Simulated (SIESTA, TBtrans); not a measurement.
# 17 atomic layers of AlAs(001), As-terminated, between Pd(100) leads (relaxed at zero bias, lead layers held): electron transport, part 2 of 3

A study of how the conductance of 17 atomic layers of AlAs(001), As-terminated, between Pd(100) leads (relaxed at zero bias, lead layers held) changes with the level of theory. The current runs along the third cell vector; the first and last atoms are layers of the leads.

SIESTA 5.4.2 and TBtrans 5.4.2; PBE, numerical atomic orbitals (DZP), PseudoDojo norm-conserving files converted to PSML; other levels are named step by step (the session's first sound run).

So far. Step 2 (Relaxation with the leads held): The path lists 4 of the run's 5 geometries; the energy of the last one is missing from the table. From the first geometry to the last the energy changes by -0.304 eV. Step 3 (One principal layer of the lead): SIESTA lists orbital radii in bohr. The longest on the lead's atoms, 7.50 bohr, is 3.97 Å, so two such orbitals overlap up to 7.94 Å; the nearest atoms of layers two apart are 10.05 Å apart.

In doubt: a PseudoDojo file used here is known to give poor structures and forces, which bears on pressures, cells, forces and phonons.

**4. Self-consistent junction, 0 V, case PBE, DZP, periodic**

This step: PBE, numerical atomic orbitals (DZP), PseudoDojo norm-conserving files converted to PSML; periodic run of the junction (SIESTA 5.4.2).

System of this step: 17 atomic layers of AlAs(001), As-terminated, between Pd(100) leads as built, then relaxed. The cell holds 43 atoms: 26 Pd, 9 As and 8 Al. Cell: a = 3.940 Å, b = 3.940 Å, c = 50.704 Å, α = 90.0°, β = 90.0°, γ = 90.0°. Regions: left electrode layer, 8 atoms (8 Pd); scattering region, 27 atoms (10 Pd, 9 As and 8 Al); right electrode layer, 8 atoms (8 Pd). The structure's axis is c.

The junction runs as a periodic cell, and its Hamiltonian is saved for the transmission.

Input file DEV.fdf:

```
SystemLabel DEV
NumberOfAtoms 43
NumberOfSpecies 3
%block ChemicalSpeciesLabel
  1 46 Pd
  2 33 As
  3 13 Al
%endblock ChemicalSpeciesLabel
LatticeConstant 1.0 Ang
%block LatticeVectors
  3.940000 0.000000 0.000000
  0.000000 3.940000 0.000000
  0.000000 0.000000 50.703540
%endblock LatticeVectors
AtomicCoordinatesFormat Ang
%block AtomicCoordinatesAndAtomicSpecies
  0.000000 0.000000 0.985000 1
  1.970000 1.970000 0.985000 1
  1.970000 0.000000 2.955000 1
  0.000000 1.970000 2.955000 1
  0.000000 0.000000 4.925000 1
  1.970000 1.970000 4.925000 1
  1.970000 0.000000 6.895000 1
  0.000000 1.970000 6.895000 1
  -0.000000 0.000000 8.901525 1
  1.970000 1.970000 8.850460 1
  1.970000 0.000000 10.825583 1
  0.000000 1.970000 10.945182 1
  0.000000 -0.000000 12.523754 2
  1.970000 0.000000 14.072051 3
  1.970000 1.970000 15.549133 2
  0.000000 1.970000 17.027295 3
  0.000000 -0.000000 18.494562 2
  1.970000 0.000000 19.963178 3
  1.970000 1.970000 21.429017 2
  0.000000 1.970000 22.897408 3
  -0.000000 0.000000 24.364444 2
  1.970000 0.000000 25.833055 3
  1.970000 1.970000 27.299916 2
  0.000000 1.970000 28.767315 3
  -0.000000 0.000000 30.234420 2
  1.970000 0.000000 31.703320 3
  1.970000 1.970000 33.180461 2
  -0.000000 1.970000 34.659937 3
  0.000000 0.000000 36.206418 2
  1.970000 0.000000 37.788607 1
  -0.000000 1.970000 37.907641 1
  -0.000000 0.000000 39.833647 1
  1.970000 1.970000 39.883076 1
  1.970000 -0.000000 41.845322 1
  -0.000000 1.970000 41.832724 1
  0.000000 0.000000 43.808540 1
  1.970000 1.970000 43.808540 1
  1.970000 0.000000 45.778540 1
  0.000000 1.970000 45.778540 1
  0.000000 0.000000 47.748540 1
  1.970000 1.970000 47.748540 1
  1.970000 0.000000 49.718540 1
  0.000000 1.970000 49.718540 1
%endblock AtomicCoordinatesAndAtomicSpecies
XC.Functional GGA
XC.Authors PBE
PAO.BasisSize DZP
PAO.EnergyShift 0.01 Ry
PAO.SplitNorm 0.15
Mesh.Cutoff 300 Ry
ElectronicTemperature 300 K
Spin non-polarized
MaxSCFIterations 200
SCF.MustConverge true
SCF.DM.Tolerance 0.0001
SCF.H.Tolerance 0.001 eV
SCF.Mixer.Method Pulay
SCF.Mixer.Weight 0.05
SCF.Mixer.History 10
WriteMullikenPop 1
%block kgrid.MonkhorstPack
  8 0 0 0.0
  0 8 0 0.0
  0 0 2 0.0
%endblock kgrid.MonkhorstPack
%block TS.Elecs
  Left
  Right
%endblock TS.Elecs
%block TS.Elec.Left
  HS ELEC.TSHS
  DM-init bulk
  chemical-potential Left
  semi-inf-direction -A3
  electrode-position 1
  bulk true
  Eta 0.0001 eV
  Out-of-core false
  tbt.Out-of-core false
%endblock TS.Elec.Left
%block TS.Elec.Right
  HS ELEC.TSHS
  DM-init bulk
  chemical-potential Right
  semi-inf-direction +A3
  electrode-position end -1
  bulk true
  Eta 0.0001 eV
  Out-of-core false
  tbt.Out-of-core false
%endblock TS.Elec.Right
%block TS.ChemPots
  Left
  Right
%endblock TS.ChemPots
%block TS.ChemPot.Left
  mu V/2
  contour.eq
    begin
      C-Left
      T-Left
    end
%endblock TS.ChemPot.Left
%block TS.Contour.C-Left
  part circle
  from -110.0 eV + V/2 to -10 kT + V/2
  points 40
  method g-legendre
%endblock TS.Contour.C-Left
%block TS.Contour.T-Left
  part tail
  from prev to inf
  points 10
  method g-fermi
%endblock TS.Contour.T-Left
%block TS.ChemPot.Right
  mu -V/2
  contour.eq
    begin
      C-Right
      T-Right
    end
%endblock TS.ChemPot.Right
%block TS.Contour.C-Right
  part circle
  from -110.0 eV - V/2 to -10 kT - V/2
  points 40
  method g-legendre
%endblock TS.Contour.C-Right
%block TS.Contour.T-Right
  part tail
  from prev to inf
  points 10
  method g-fermi
%endblock TS.Contour.T-Right
TS.Elecs.Neglect.Principal true
TS.Contours.Eq.Pole 2.5 eV
%block TS.Contours.nEq
  neq
%endblock TS.Contours.nEq
%block TS.Contour.nEq.neq
  part line
  from -|V|/2 - 5 kT to |V|/2 + 5 kT
  delta 0.02 eV
  method mid-rule
%endblock TS.Contour.nEq.neq
Diag.ParallelOverK true
SaveElectrostaticPotential true
DM.UseSaveDM true
SolutionMethod diagon
TS.HS.Save true
```

Run with:

```bash
$ OMP_NUM_THREADS=1 mpirun -n 4 siesta DEV.fdf > periodic.scf0.out
```

The log of the run:

```text
[set-up: chosen lines alone; mixer, timer, moment and ruler lines and repeats of a warning are left out throughout]
                           *  WELCOME TO SIESTA  *
reinit: Reading from file DEV.fdf
reinit: System Label: DEV
Semicore shell(s) with  8 electrons included in the valence for Pd
Semicore shell(s) with 10 electrons included in the valence for As
# WARNING: This information might be incomplete!
siesta: System type = bulk
initatomlists: Number of atoms, orbitals, and projectors:     43   760   774
redata: Spin configuration                          = none
redata: Mesh Cutoff                                 =   300.0000 Ry
redata: Max. number of SCF Iter                     =      200
Total number of electrons:   627.000000
siesta: k-grid: Number of k-points = 77
Attempting to read DM from file... Failed...
InitMesh: MESH = 48 x 48 x 540 = 1244160
InitMesh: Mesh cutoff (required, used) =   300.000   313.482 Ry
[...]
iscf     Eharris(eV)        E_KS(eV)     FreeEng(eV)     dDmax    Ef(eV) dHmax(eV)
   scf:    1  -121940.739262  -122220.048757  -122220.170642  1.324369 -4.785607 69.313485
   scf:    2   -59378.393450  -102088.434680  -102088.529844  0.672251 -2.799043**********
   scf:    3  -121865.056289  -122249.211742  -122249.327617  0.672884 -4.658208 28.895921
   scf:    4  -121916.840685  -122200.860949  -122200.986092  0.201919 -4.732064 82.235862
   scf:    5  -122194.215764  -122274.511784  -122274.635805  0.099084 -4.736859 47.522968
   scf:    6  -122286.647021  -122298.203121  -122298.327631  0.039441 -4.736874 22.310146
   scf:    7  -122306.241477  -122303.773419  -122303.898403  0.034355 -4.738901 11.893850
   scf:    8  -122301.231084  -122303.600168  -122303.726557  0.021227 -4.739872 14.538792
   scf:    9  -122306.609050  -122305.790479  -122305.919065  0.022305 -4.741574 10.122863
   scf:   10  -122309.027991  -122307.718818  -122307.850537  0.034312 -4.747476  5.948263
   scf:   11  -122308.831742  -122308.503545  -122308.637279  0.043346 -4.755511  3.301659
   scf:   12  -122308.589681  -122308.605656  -122308.739615  0.007139 -4.753777  2.303771
   scf:   13  -122308.449172  -122308.608516  -122308.743694  0.016963 -4.739627  1.168136
   scf:   14  -122308.697551  -122308.669225  -122308.804798  0.007256 -4.722862  0.297026
   scf:   15  -122308.696754  -122308.686498  -122308.822617  0.006217 -4.705120  0.283673
   scf:   16  -122308.685503  -122308.687317  -122308.823493  0.000664 -4.704604  0.188545
   scf:   17  -122308.690015  -122308.689341  -122308.825690  0.001671 -4.700737  0.257534
   scf:   18  -122308.689374  -122308.689709  -122308.826315  0.001291 -4.697985  0.214113
   scf:   19  -122308.689819  -122308.690184  -122308.826973  0.000825 -4.696168  0.147691
   scf:   20  -122308.689896  -122308.690173  -122308.827291  0.000982 -4.696093  0.108077
   scf:   21  -122308.689819  -122308.690079  -122308.827311  0.000418 -4.695431  0.085053
   scf:   22  -122308.689834  -122308.690044  -122308.827451  0.000580 -4.695293  0.064781
   scf:   23  -122308.689919  -122308.690064  -122308.827533  0.000322 -4.695668  0.040762
   scf:   24  -122308.689854  -122308.690004  -122308.827551  0.000298 -4.695380  0.034778
   scf:   25  -122308.689984  -122308.689994  -122308.827548  0.000051 -4.695414  0.040640
   scf:   26  -122308.690045  -122308.690038  -122308.827585  0.000228 -4.695819  0.008603
   scf:   27  -122308.690044  -122308.690041  -122308.827589  0.000036 -4.695781  0.008850
   scf:   28  -122308.690051  -122308.690047  -122308.827599  0.000162 -4.695429  0.003300
   scf:   29  -122308.690052  -122308.690050  -122308.827601  0.000032 -4.695365  0.003254
   scf:   30  -122308.690038  -122308.690044  -122308.827601  0.000021 -4.695313  0.002353
   scf:   31  -122308.690050  -122308.690047  -122308.827601  0.000026 -4.695294  0.005382
   scf:   32  -122308.690052  -122308.690050  -122308.827602  0.000019 -4.695289  0.003445
   scf:   33  -122308.690047  -122308.690049  -122308.827602  0.000010 -4.695288  0.003584
   scf:   34  -122308.690060  -122308.690055  -122308.827603  0.000050 -4.695298  0.002074
   scf:   35  -122308.690067  -122308.690061  -122308.827604  0.000032 -4.695300  0.001515
   scf:   36  -122308.690063  -122308.690062  -122308.827604  0.000004 -4.695301  0.001082
   scf:   37  -122308.690065  -122308.690063  -122308.827604  0.000007 -4.695301  0.001404
   scf:   38  -122308.690065  -122308.690064  -122308.827604  0.000003 -4.695304  0.001137
   scf:   39  -122308.690064  -122308.690064  -122308.827604  0.000002 -4.695308  0.001068
   scf:   40  -122308.690064  -122308.690064  -122308.827604  0.000004 -4.695299  0.001185
   scf:   41  -122308.690064  -122308.690064  -122308.827604  0.000005 -4.695297  0.001029
   scf:   42  -122308.690065  -122308.690064  -122308.827604  0.000018 -4.695292  0.000371
SCF Convergence by DM+H criterion
max |DM_out - DM_in|         :     0.0000181131
max |H_out - H_in|      (eV) :     0.0003711672
SCF cycle converged after 42 iterations
[...]
siesta: E_KS(eV) =          -122308.6901
[...]
Max    0.175405    constrained
[...]
siesta: Final energy (eV):
siesta:  Band Struct. =  -19284.215620
siesta:       Kinetic =   50985.909957
siesta:       Hartree =  612293.490311
siesta:         Edftu =       0.000000
siesta:       Eso     =       0.000000
siesta:    Ext. field =       0.000000
siesta:         Exch. =  -19842.410268
siesta:         Corr. =   -1176.416613
siesta:     Bulk bias =       0.000000
siesta:   Exch.-corr. =  -21018.826881
siesta:  Ion-electron =-1278316.209860
siesta:       Ion-ion =  513746.946408
siesta:       Ekinion =       0.000000
siesta: D3 dispersion =       0.000000
siesta:         Total = -122308.690064
siesta:         Fermi =      -4.695292
[...]
WARNING: BASIS_ENTHALPY and BASIS_HARRIS_ENTHALPY files are deprecated. They will be removed in future releases.
[...]
Job completed
Job completed
```

Wall time 22 min (4 MPI ranks of Arm Neoverse V2, shared host); peak memory 2 GiB.

This step gave:

| Item | Value |
| --- | --- |
| free energy | -122308.8276 eV |
| Fermi energy | -4.695 eV |
| orbitals | 760 |
| lead step | 0.01225 eV |

This run is periodic; the leads' self-energies come in only at the next step. Counted from each run's Fermi level, the end layer's on-site energies lie 0.012 eV from those of the bulk electrode, a small step on average.

**5. Transmission at zero bias, case PBE, DZP, periodic**

This step: PBE, numerical atomic orbitals (DZP), PseudoDojo norm-conserving files converted to PSML; Hamiltonian of the periodic cell between leads' self-energies (TBtrans 5.4.2).

With the Hamiltonian fixed, the transmission follows on an energy grid along the real axis; no further self-consistency is needed.

Input file TBT.fdf:

```
TS.Voltage 0 eV
TBT.HS DEV.TSHS
%block TBT.k
  14 0 0 0.0
  0 14 0 0.0
  0 0 1 0.0
%endblock TBT.k
%block TBT.Contour.line
  from -1.02 eV to 1.02 eV
  delta 0.04 eV
  method mid-rule
%endblock TBT.Contour.line
TBT.T.Bulk true
TBT.DOS.Gf true
TBT.T.Eig 0
TBT.Elecs.Eta 0.0001 eV
%include DEV.fdf
```

Run with:

```bash
$ OMP_NUM_THREADS=1 mpirun -n 4 tbtrans TBT.fdf > periodic.tbt0.out
```

The log of the run:

```text
[set-up: chosen lines alone; mixer, timer, moment and ruler lines and repeats of a warning are left out throughout]
                           *  WELCOME TO TBtrans  *
reinit: Reading from file TBT.fdf
reinit: System Label: DEV
tbt: Number of transport k-points = 100
tbt: Electronic temperature (reference)             =  300.0000 K
tbt: No applied bias
tbt:           >> Electrodes <<
tbt: >> Left
tbt:   Chemical shift                               =    0.000000 eV
tbt:   Electronic temperature                       =  300.000000 K
tbt:   Electrode self-energy imaginary Eta          =  0.1000E-03 eV
tbt: >> Right
tbt:   Chemical shift                               =    0.000000 eV
tbt:   Electronic temperature                       =  300.000000 K
tbt:   Electrode self-energy imaginary Eta          =  0.1000E-03 eV
ts:              >> TBtrans contour <<
 Left principal cell is perfect!
 Right principal cell is perfect!
Region (27): [A]-device
  [ 9 -- 35 ]
  [ 1 -- 8 ]
  [ 9 -- 14 ]
  [ 36 -- 43 ]
  [ 29 -- 35 ]
Region (5): [TRI] device region
tbt: [memory] sum of electrode and sparse: 18.170 MB
tbt: Estimated file size of DEV.TBT.nc: 14.855 MB
[...]
Currents (ensure entire Fermi function window):
Left -> Right, V [V] / I [A]:  0.00000     V /  0.00000     A
Left -> Right, V [V] / P [W]:  0.00000     V /  0.00000     W
```

The job ended after 6.9 min (4 MPI ranks; peak memory 0.26 GiB).

This step gave:

* transmission at the Fermi level: 1.89e-4
* open channels of the lead: 3.163
* conductance: 1.89e-4 G₀
* conductance per area: 9.46e10 S/m²

One spin. Transmission against energy, zero at the Fermi level:

energy (eV), log10 transmission and a bar from the least value:
```
   -1.000       -2.0 ########################
   -0.960       -2.6 #################
   -0.880       -3.0 ############
   -0.840       -3.2 ##########
   -0.800       -3.3 #########
   -0.720       -3.4 #######
   -0.680       -3.5 ######
   -0.640       -3.6 #####
   -0.560       -3.7 ####
   -0.520       -3.7 ####
   -0.440       -3.8 ###
   -0.400       -3.8 ###
   -0.360       -3.8 ###
   -0.280       -3.7 ###
   -0.240       -3.8 ###
   -0.200       -3.6 #####
   -0.120       -3.7 ####
   -0.080       -3.7 ####
   -0.040       -3.8 ###
    0.000       -3.7 ####
    0.040       -3.7 ####
    0.080       -3.7 ####
    0.120       -3.7 ####
    0.200       -3.9 #
    0.240       -4.0 
    0.280       -4.0 
    0.360       -4.0 #
    0.400       -3.9 #
    0.440       -3.7 ####
    0.520       -3.6 #####
    0.560       -3.5 #######
    0.640       -3.1 ###########
    0.680       -2.8 ###############
    0.720       -2.2 ######################
    0.800       -1.8 ###########################
    0.840       -1.7 ############################
    0.880       -1.7 ############################
    0.960       -1.8 ###########################
    1.000       -1.5 ##############################
```

At the mean Fermi level; k in fractions of b1, b2. Transmission by k, the first 40 of 100 rows:

```csv
k1,k2,weight,t
-0.4286,0,0.0102,4.50e-4
-0.3571,0,0.0102,2.43e-4
-0.2857,0,0.0102,5.07e-4
-0.2143,0,0.0102,2.50e-4
-0.1429,0,0.0102,4.80e-4
-0.07143,0,0.0102,0.001629
0,0,0.005102,0.005305
0.5,0,0.005102,4.19e-4
-0.4286,0.07143,0.0102,2.48e-4
-0.3571,0.07143,0.0102,1.89e-4
-0.2857,0.07143,0.0102,6.21e-4
-0.2143,0.07143,0.0102,1.28e-4
-0.1429,0.07143,0.0102,5.90e-4
-0.07143,0.07143,0.0102,4.04e-4
0,0.07143,0.0102,0.001423
0.07143,0.07143,0.0102,4.04e-4
0.1429,0.07143,0.0102,5.90e-4
0.2143,0.07143,0.0102,1.28e-4
0.2857,0.07143,0.0102,6.21e-4
0.3571,0.07143,0.0102,1.89e-4
0.4286,0.07143,0.0102,2.48e-4
0.5,0.07143,0.0102,1.92e-4
-0.4286,0.1429,0.0102,1.66e-6
-0.3571,0.1429,0.0102,1.25e-5
-0.2857,0.1429,0.0102,7.09e-6
-0.2143,0.1429,0.0102,8.73e-5
-0.1429,0.1429,0.0102,2.83e-5
-0.07143,0.1429,0.0102,2.25e-4
0,0.1429,0.0102,4.36e-4
0.07143,0.1429,0.0102,2.25e-4
0.1429,0.1429,0.0102,2.83e-5
0.2143,0.1429,0.0102,8.73e-5
0.2857,0.1429,0.0102,7.09e-6
0.3571,0.1429,0.0102,1.25e-5
0.4286,0.1429,0.0102,1.66e-6
0.5,0.1429,0.0102,3.35e-7
-0.4286,0.2143,0.0102,1.54e-7
-0.3571,0.2143,0.0102,4.32e-8
-0.2857,0.2143,0.0102,2.58e-6
-0.2143,0.2143,0.0102,8.00e-6
```

Mulliken DOS an atom, one spin over height of the atomic layer and energy from the Fermi level.

log10 of the mean of each cell in states/eV. Values, 12 rows by 16 columns:
```
-0.7 -0.9 -1.0 -1.4 -1.5 -1.4 -1.4 -1.4 -1.4 -1.5 -1.5 -1.4 -1.2 -0.9 -0.9 -0.9
-0.6 -0.6 -0.8 -1.3 -1.7 -1.9 -2.0 -2.1 -2.0 -1.9 -1.8 -1.4 -1.0 -0.5 -0.7 -0.9
-0.7 -0.8 -1.1 -1.6 -1.9 -2.2 -2.6 -2.8 -2.6 -2.3 -2.0 -1.6 -1.2 -0.9 -0.8 -0.9
-0.6 -0.7 -1.0 -1.5 -1.9 -2.3 -2.7 -2.9 -2.8 -2.4 -2.1 -1.6 -1.2 -0.8 -0.7 -0.8
-0.5 -0.7 -1.0 -1.5 -1.9 -2.3 -2.8 -3.0 -2.8 -2.4 -2.0 -1.5 -1.1 -0.7 -0.6 -0.1
-0.2 -0.4 -0.8 -1.4 -1.7 -2.2 -2.7 -2.9 -2.7 -2.4 -2.0 -1.5 -1.0 -0.6 -0.3 -0.1
 0.0 -0.4 -0.8 -1.4 -1.8 -2.2 -2.7 -2.9 -2.7 -2.4 -2.0 -1.5 -1.0 -0.6 -0.1  0.2
 0.1 -0.3 -0.8 -1.4 -1.7 -2.2 -2.7 -2.9 -2.7 -2.3 -1.9 -1.4 -0.9 -0.5  0.0  0.2
 0.1 -0.4 -0.9 -1.5 -1.8 -2.3 -2.7 -2.9 -2.7 -2.4 -2.0 -1.5 -1.0 -0.6 -0.1  0.0
 0.0 -0.4 -1.0 -1.5 -1.9 -2.3 -2.6 -2.8 -2.7 -2.4 -2.0 -1.6 -1.1 -0.6 -0.1  0.0
 0.0 -0.4 -1.0 -1.5 -1.8 -2.2 -2.5 -2.7 -2.6 -2.3 -2.0 -1.6 -1.1 -0.6 -0.1  0.0
 0.0 -0.4 -1.1 -1.5 -1.7 -1.9 -1.9 -1.9 -1.9 -1.9 -1.7 -1.5 -1.2 -0.6 -0.1  0.0
```
Columns: height of the atomic layer (Å) from 8.88 to 41.8 (not evenly spaced); rows upwards: energy from the Fermi level (eV) from -1 to 1.

One spin. Open channels of the lead against energy, zero at the Fermi level:

```csv
energy (eV),open channels of the lead
-1.000,4.45
-0.920,4.53
-0.880,4.36
-0.800,4.30
-0.720,4.36
-0.640,4.51
-0.600,4.65
-0.520,4.45
-0.440,4.55
-0.360,4.65
-0.320,4.73
-0.240,4.61
-0.160,4.95
-0.120,4.61
-0.040,3.65
0.000,3.16
0.040,2.69
0.120,1.98
0.160,1.98
0.240,1.47
0.320,1.19
0.360,1.19
0.440,1.31
0.520,1.31
0.600,1.29
0.640,1.33
0.720,1.33
0.800,1.33
0.880,1.45
0.920,1.45
1.000,1.45
```

One spin; device region. Density of states, device against energy, zero at the Fermi level; read off at these points:

energy (eV), density of states, device (states/eV) and a bar from the least value:
```
   -1.000        9.8 ####################
   -0.960        9.4 ###################
   -0.880        9.5 ###################
   -0.840        9.5 ###################
   -0.800        9.8 ####################
   -0.720        9.6 ####################
   -0.680        9.5 ####################
   -0.640        9.3 ###################
   -0.560        9.3 ###################
   -0.520        9.7 ####################
   -0.440       10.8 #######################
   -0.400       10.5 ######################
   -0.360       10.5 ######################
   -0.320       13.6 ##############################
   -0.280       12.0 ##########################
   -0.240       12.2 ###########################
   -0.200       13.4 #############################
   -0.160       13.5 ##############################
   -0.120       12.3 ###########################
   -0.080       11.6 #########################
   -0.040       10.0 #####################
    0.000        9.5 ###################
    0.040        9.8 ####################
    0.080        6.7 ############
    0.120        5.2 ########
    0.200        4.2 ######
    0.240        3.6 ####
    0.280        8.5 #################
    0.360        2.2 #
    0.400        2.3 #
    0.440        3.0 ###
    0.520        2.7 ##
    0.560        2.3 #
    0.640        1.9 
    0.680        2.1 
    0.720        4.8 #######
    0.800        3.4 ####
    0.840        2.3 #
    0.880        2.1 
    0.960        2.3 #
    1.000        3.0 ###
```

The conductance is 1.9e-4 G0. By hand: With G0 = 2e²/h = 77.48 µS, G = 1.9e-4 × 77.48 µS = 0.0147 µS, a resistance of 68.1 MΩ a cell. Per area that is a resistance of 10.6 Ω µm². The largest transmission lies at normal incidence, 0.0053.

(Part 2 of 3 ends here.)

[Logs are printed without paths, hosts, clocks, repeated set-up lines and the standing remarks that a program may print on its own settings, such as how far it seeks lower states.]

[Hosts, paths, dates, database ids (printed as entryN), source tags and the programs' standing remarks are cut or masked in the printed files.]

[The hand estimate by Mott's formula is printed only where it lies within 25 % of the full integral.]
